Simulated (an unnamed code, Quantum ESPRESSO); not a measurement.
# Screening and band shifts of 1T-CaBr2, 1 layer, part 6 of 6

How does 1T-CaBr2, 1 layer respond to a gate-like field without added charge?

Quantum ESPRESSO 7.5; plane-wave DFT, PBE, GBRV ultrasoft pseudopotentials; geometry and cross-check by the unnamed code with PAW datasets.

So far. Step 14 (Density by pp.x): The density integrates to 24.000 electrons, as the 24 of the input ask. Step 19 (The same in the unnamed code: field 0.1 V/Å): At 0.1 V/Å the unnamed code's dipole is 0.0370 e Å against 0.0369 from pw.x.

## (22) Ground state, with ecutwfc = 32, ecutrho = 160 and K_POINTS = [2, 2, 1]

How much does a setting matter? One run is repeated with a change.

Level of this step: plane-wave DFT, PBE, GBRV ultrasoft pseudopotentials (Quantum ESPRESSO 7.5).

Contents of f1.w0.in:

```
&control
  prefix = 'f1.w0'
  outdir = './out'
  pseudo_dir = './pseudo'
  calculation = 'scf'
  tprnfor = .true.
  tefield = .true.
  dipfield = .true.
/
&system
  ibrav = 0
  nat = 3
  ntyp = 2
  ecutwfc = 32
  ecutrho = 160
  occupations = 'smearing'
  smearing = 'fd'
  degauss = 0.004
  edir = 3
  emaxpos = 0.97
  eopreg = 0.04
  eamp = 0.00194469
/
&electrons
  conv_thr = 1e-09
  mixing_beta = 0.4
  electron_maxstep = 120
  mixing_mode = 'plain'
/
ATOMIC_SPECIES
  Br  79.9040  br_pbe_v1.4.uspp.F.UPF
  Ca  40.0780  ca_pbe_v1.uspp.F.UPF
CELL_PARAMETERS angstrom
  4.27691347876075 0.00000000000000 -0.00000000000000
  -2.13845673938037 3.70391572239488 0.00000000000000
  -0.00000000000000 0.00000000000000 20.02392504320000
ATOMIC_POSITIONS crystal
  Br  0.666666666667 0.333333333333 0.421853319382
  Ca  0.000000000000 0.000000000000 0.500000015574
  Br  0.333333333333 0.666666666667 0.578146665044
K_POINTS automatic
  2 2 1 0 0 0
```

Launch:

```console
$ OMP_NUM_THREADS=1 mpirun -n 4 pw.x -nk 1 -in f1.w0.in > f1.w0.out
```

Output:

```text
[banner, memory and clock lines left out]
Program PWSCF v.7.5 starts
[citation notice left out]

[...]
bravais-lattice index     =            0
     lattice parameter (alat)  =       8.0822  a.u.
     unit-cell volume          =    2140.6091 (a.u.)^3
     number of atoms/cell      =            3
     number of atomic types    =            2
     number of electrons       =        24.00
     number of Kohn-Sham states=           16
     kinetic-energy cutoff     =      32.0000  Ry
     charge density cutoff     =     160.0000  Ry
     scf convergence threshold =      1.0E-09
     mixing beta               =       0.4000
     number of iterations used =            8  plain     mixing
     Exchange-correlation= SLA  PW   PBE  PBE
                           (   1   4   3   4   0   0   0)

[...]
PseudoPot. # 1 for Br read from file:
     ./pseudo/br_pbe_v1.4.uspp.F.UPF
     Pseudo is Ultrasoft + core correction, Zval =  7.0
     Generated by new atomic code, or converted to UPF format
     Using radial grid of  879 points,  6 beta functions with:
                l(1) =   0
                l(2) =   0
                l(3) =   1
                l(4) =   1
                l(5) =   2
                l(6) =   2
     Q(r) pseudized with  8 coefficients,  rinner =    1.100   1.100   1.100
                                                       1.100   1.100

     PseudoPot. # 2 for Ca read from file:
     ./pseudo/ca_pbe_v1.uspp.F.UPF
     Pseudo is Ultrasoft + core correction, Zval = 10.0
     Generated by new atomic code, or converted to UPF format
     Using radial grid of  845 points,  6 beta functions with:
                l(1) =   0
                l(2) =   0
                l(3) =   1
                l(4) =   1
                l(5) =   2
                l(6) =   2
     Q(r) pseudized with  8 coefficients,  rinner =    1.500   1.500   1.500
                                                       1.500   1.500

     atomic species   valence    mass     pseudopotential
     Br                7.00    79.90400     Br( 1.00)
     Ca               10.00    40.07800     Ca( 1.00)

     No symmetry found

[...]
number of k points=     4  Fermi-Dirac smearing, width (Ry)=  0.0040
[...]
Dense  grid:    73113 G-vectors     FFT dimensions: (  36,  36, 160)

     Smooth grid:    52475 G-vectors     FFT dimensions: (  30,  30, 144)

     Initial potential from superposition of free atoms

     starting charge      23.9945, renormalised to      24.0000

     negative rho (up, down):  3.640E-04 0.000E+00

     Adding external electric field

     Computed dipole along edir(3) :
        Dipole                0.0000 Ry au,          0.0000 Debye
        Dipole field          0.0000 Ry au,

        E field amplitude [Ha a.u.]:  1.9447E-03
        Potential amp.        0.1413 Ry
        Total length         36.3261 bohr

     Starting wfcs are   18 randomized atomic wfcs

     Self-consistent Calculation

     iteration #  1     ecut=    32.00 Ry     beta= 0.40
     Davidson diagonalization with overlap
     ethr =  1.00E-02,  avg # of iterations =  2.0

     Threshold (ethr) on eigenvalues was too large:
     Diagonalizing with lowered threshold

     Davidson diagonalization with overlap
     ethr =  2.26E-04,  avg # of iterations =  2.5

     negative rho (up, down):  1.941E-04 0.000E+00

     Adding external electric field

     Computed dipole along edir(3) :
        Dipole                0.0895 Ry au,          0.2274 Debye
        Dipole field          0.0005 Ry au,

        E field amplitude [Ha a.u.]:  1.9447E-03
        Potential amp.        0.1031 Ry
        Total length         36.3261 bohr

     total energy              =    -169.05308435 Ry
     estimated scf accuracy    <       0.05561693 Ry

     iteration #  2     ecut=    32.00 Ry     beta= 0.40
[...]
negative rho (up, down):  1.233E-04 0.000E+00

[...]
Dipole                0.0533 Ry au,          0.1356 Debye
[...]
E field amplitude [Ha a.u.]:  1.9447E-03
[...]
total energy              =    -169.05914312 Ry
     estimated scf accuracy    <       0.00796506 Ry

     iteration #  3     ecut=    32.00 Ry     beta= 0.40
[...]
negative rho (up, down):  8.809E-05 0.000E+00

[...]
Dipole                0.0782 Ry au,          0.1988 Debye
[...]
E field amplitude [Ha a.u.]:  1.9447E-03
[...]
total energy              =    -169.06058323 Ry
     estimated scf accuracy    <       0.00127559 Ry

     iteration #  4     ecut=    32.00 Ry     beta= 0.40
[...]
negative rho (up, down):  1.016E-04 0.000E+00

[...]
Dipole                0.0702 Ry au,          0.1785 Debye
[...]
E field amplitude [Ha a.u.]:  1.9447E-03
[...]
total energy              =    -169.06086782 Ry
     estimated scf accuracy    <       0.00028175 Ry

     iteration #  5     ecut=    32.00 Ry     beta= 0.40
[...]
negative rho (up, down):  6.188E-05 0.000E+00

[...]
Dipole                0.0694 Ry au,          0.1764 Debye
[...]
E field amplitude [Ha a.u.]:  1.9447E-03
[...]
total energy              =    -169.06090928 Ry
     estimated scf accuracy    <       0.00000970 Ry

     iteration #  6     ecut=    32.00 Ry     beta= 0.40
[...]
negative rho (up, down):  4.299E-05 0.000E+00

[...]
Dipole                0.0707 Ry au,          0.1798 Debye
[...]
E field amplitude [Ha a.u.]:  1.9447E-03
[...]
total energy              =    -169.06091278 Ry
     estimated scf accuracy    <       0.00000150 Ry

     iteration #  7     ecut=    32.00 Ry     beta= 0.40
[...]
negative rho (up, down):  3.624E-05 0.000E+00

[...]
Dipole                0.0703 Ry au,          0.1786 Debye
[...]
E field amplitude [Ha a.u.]:  1.9447E-03
[...]
total energy              =    -169.06091333 Ry
     estimated scf accuracy    <       0.00000012 Ry

     iteration #  8     ecut=    32.00 Ry     beta= 0.40
[...]
negative rho (up, down):  3.489E-05 0.000E+00

[...]
Dipole                0.0703 Ry au,          0.1787 Debye
[...]
E field amplitude [Ha a.u.]:  1.9447E-03
[...]
total energy              =    -169.06091340 Ry
     estimated scf accuracy    <       0.00000002 Ry

     iteration #  9     ecut=    32.00 Ry     beta= 0.40
[...]
negative rho (up, down):  3.527E-05 0.000E+00

[...]
Dipole                0.0703 Ry au,          0.1787 Debye
[...]
E field amplitude [Ha a.u.]:  1.9447E-03
[...]
total energy              =    -169.06091341 Ry
     estimated scf accuracy    <          4.0E-09 Ry

     iteration # 10     ecut=    32.00 Ry     beta= 0.40
[...]
negative rho (up, down):  3.729E-05 0.000E+00

[...]
Dipole                0.0704 Ry au,          0.1789 Debye
[...]
E field amplitude [Ha a.u.]:  1.9447E-03
[...]
End of self-consistent calculation

          k = 0.0000 0.0000 0.0000 (  6543 PWs)   bands (ev):

   -43.4266 -24.4764 -24.3997 -24.3997 -17.3468 -17.0186  -6.2457  -5.3176
    -5.3176  -4.7359  -4.6126  -4.6126   0.6396   1.0796   1.0796   1.5059

          k = 0.0000-0.5774 0.0000 (  6556 PWs)   bands (ev):

   -43.4232 -24.4791 -24.4499 -24.4134 -17.0971 -17.0062  -6.5099  -6.0241
    -5.2335  -5.1571  -5.1127  -5.0574   0.3808   1.9231   2.0861   2.6209

[...]
the Fermi energy is    -2.7268 ev

!    total energy              =    -169.06091342 Ry
     estimated scf accuracy    <          3.7E-10 Ry
     smearing contrib. (-TS)   =      -0.00000000 Ry
     internal energy E=F+TS    =    -169.06091342 Ry

     The total energy is F=E-TS. E is the sum of the following terms:
     one-electron contribution =    -521.08196582 Ry
     hartree contribution      =     261.72163536 Ry
     xc contribution           =     -64.28130504 Ry
     ewald contribution        =     154.58096676 Ry
     electric field correction =      -0.00024467 Ry

     convergence has been achieved in  10 iterations

     negative rho (up, down):  3.729E-05 0.000E+00

     Forces acting on atoms (cartesian axes, Ry/au):

     atom    1 type  1   force =    -0.00000015   -0.00000012    0.00384297
     atom    2 type  2   force =     0.00000003    0.00000050    0.00212806
     atom    3 type  1   force =     0.00000012   -0.00000038   -0.00597103

     Total force =     0.007413     Total SCF correction =     0.000061

[...]
```

The changed values were drawn from a wide range, not chosen for quality; the comparison shows what they did here together.

Beside the run it was changed from:

```csv
quantity,this run,unchanged run,difference
dipole along the normal (e·Å),0.03725,0.03691,3.3e-4
free energy (eV),-2300.191,-2300.383,0.19
SCF iterations,10,7,
```

The free energy moves by +64 meV an atom.

This run starts from superposed atoms, the unchanged one from a saved density, so their iteration counts don't compare.

The physical values in this table move by up to 0.9 %.

## (23) Self-consistent run, with nbnd = 4

Another try, with an input changed as a hurried user might.

Contents of f1.bad.in:

```
&control
  prefix = 'f1.bad'
  outdir = './out'
  pseudo_dir = './pseudo'
  calculation = 'scf'
  tprnfor = .true.
  tefield = .true.
  dipfield = .true.
/
&system
  ibrav = 0
  nat = 3
  ntyp = 2
  ecutwfc = 40
  ecutrho = 200
  occupations = 'smearing'
  smearing = 'fd'
  degauss = 0.004
  edir = 3
  emaxpos = 0.97
  eopreg = 0.04
  eamp = 0.00194469
  nbnd = 4
/
&electrons
  conv_thr = 1e-09
  mixing_beta = 0.4
  electron_maxstep = 75
  mixing_mode = 'plain'
/
ATOMIC_SPECIES
  Br  79.9040  br_pbe_v1.4.uspp.F.UPF
  Ca  40.0780  ca_pbe_v1.uspp.F.UPF
CELL_PARAMETERS angstrom
  4.27691347876075 0.00000000000000 -0.00000000000000
  -2.13845673938037 3.70391572239488 0.00000000000000
  -0.00000000000000 0.00000000000000 20.02392504320000
ATOMIC_POSITIONS crystal
  Br  0.666666666667 0.333333333333 0.421853319382
  Ca  0.000000000000 0.000000000000 0.500000015574
  Br  0.333333333333 0.666666666667 0.578146665044
K_POINTS automatic
  6 6 1 0 0 0
```

Launch:

```console
$ OMP_NUM_THREADS=1 mpirun -n 4 pw.x -nk 2 -in f1.bad.in > f1.bad.out
```

Output:

```text
[banner, memory and clock lines left out]
Program PWSCF v.7.5 starts

          URL

     Presently no symmetry can be used with electric field

 %%%%%%%%%%%%%%%%%%%%%%%%%%%%%%%%%%%%%%%%%%%%%%%%%%%%%%%%%%%%%%%%%%%%%%%%%%%%%%
     Error in routine setup (1):
     too few bands
 %%%%%%%%%%%%%%%%%%%%%%%%%%%%%%%%%%%%%%%%%%%%%%%%%%%%%%%%%%%%%%%%%%%%%%%%%%%%%%

     stopping ...
[the rest left out]
```

The program refused the input before any cycle.

The fault put into the input: too few bands (system.nbnd = 4).

The message: “setup (1): too few bands”. nbnd must at least hold the electrons; leave it out or raise it.

## (24) By hand

α = Δp/E = (0.03691 − (0.00000)) e Å / 0.1 V/Å = 0.3691 e Å²/V; times e/(4πε₀) = 14.40 V Å this is 5.315 Å³. With A = 15.841 Å², 4πα/A = 4.216 Å.

## (25) Summary of results

```yaml
polarisability_along_the_normal_a_cell: 5.32 Å³
sheet_polarisability_4pi_alpha_a: 4.22 Å
dipole_without_a_field: 0 e·Å
kohn_sham_ionisation_potential_upper_face: 7.61 eV
gap_along_the_path_at_0_v_a: 5.02 eV
gap_along_the_path_at_0p2_v_a: 5.02 eV
gap_along_the_path_at_0p3_v_a: 5.01 eV
```

What this shows: The sheet answers a field with a polarisability of 5.32 Å³ a cell, or 4πα/A = 4.22 Å (PBE, GBRV ultrasoft). In pw.x the dipole follows the field linearly over the range tried. A perfect conductor 4.22 Å thick would screen alike; the outer atoms lie 3.13 Å apart. At 0.1 V/Å the sheet takes 0.422 eV off the potential drop. At 0.2 V/Å the gap along the path is unchanged within 0.01 eV. Quantum ESPRESSO and the unnamed code give 5.315 and 5.325 Å³ for the polarisability (pw.x from 0 and 0.1 V/Å, the unnamed code from ±0.1 V/Å), which agree. The ions stay at their zero-field places, so this is the electrons' response alone. Semilocal gaps are too small, and in strong fields empty levels can belong to the vacuum. Spin-orbit coupling is left out; depending on the atoms that carry the levels of interest, it can split and shift them by tens to hundreds of meV.

[Logs are printed without paths, hosts, clocks, repeated set-up lines and the standing remarks that a program may print on its own settings, such as how far it seeks lower states.]

[Hosts, paths, dates, database ids (printed as entryN), source tags and the programs' standing remarks are cut or masked in the printed files.]

[Maps of the electrostatic potential energy from the unnamed code leave out the sawtooth potential of an applied field or a dipole correction, so their vacuum need not be flat; planar profiles and work functions include it.]
